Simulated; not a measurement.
armchair graphene nanoribbon (N = 9, H2 edges): electronic bands.

Method: DFT PBE, plane waves, PAW; relaxation at a fixed period. Settings: stretch 0.94, cutoff 420 eV, 1×1×15 k-mesh, Fermi-Dirac occupations, smearing width 0.05 eV. Values taken over the cell's volume include its vacuum. The program's warnings: stress SCF threshold loose.

The electronic bands at the labelled points (eV, zero at the Fermi level):

| point | band 37 | band 38 | band 39 | band 40 | band 41 | band 42 | band 43 | band 44 |
| --- | --- | --- | --- | --- | --- | --- | --- | --- |
| Γ | -3.12 | -1.69 | -1.11 | -0.65 | 0.65 | 1.07 | 1.55 | 1.55 |
| halfway | -3.56 | -2.89 | -2.60 | -1.86 | 1.50 | 2.10 | 2.40 | 2.51 |
| Z | -4.64 | -3.57 | -3.17 | -2.50 | 1.65 | 2.75 | 2.82 | 3.62 |

What does this show?

The 80 valence electrons fill 40 bands exactly, which allows a gap. On this path the gap is direct, 1.30 eV, with the valence top at Γ and the conduction bottom at Γ.

The run (relaxation of atoms and bands, PBE, H4C9, 26 atoms, k-mesh 1×1×15, cutoff 420 eV) took 58 s on 8 threads of Intel Xeon at 2.50GHz (Skylake/Cascade Lake), shared host.

[Hosts, paths, dates, database ids (printed as entryN), source tags and the programs' standing remarks are cut or masked in the printed files.]
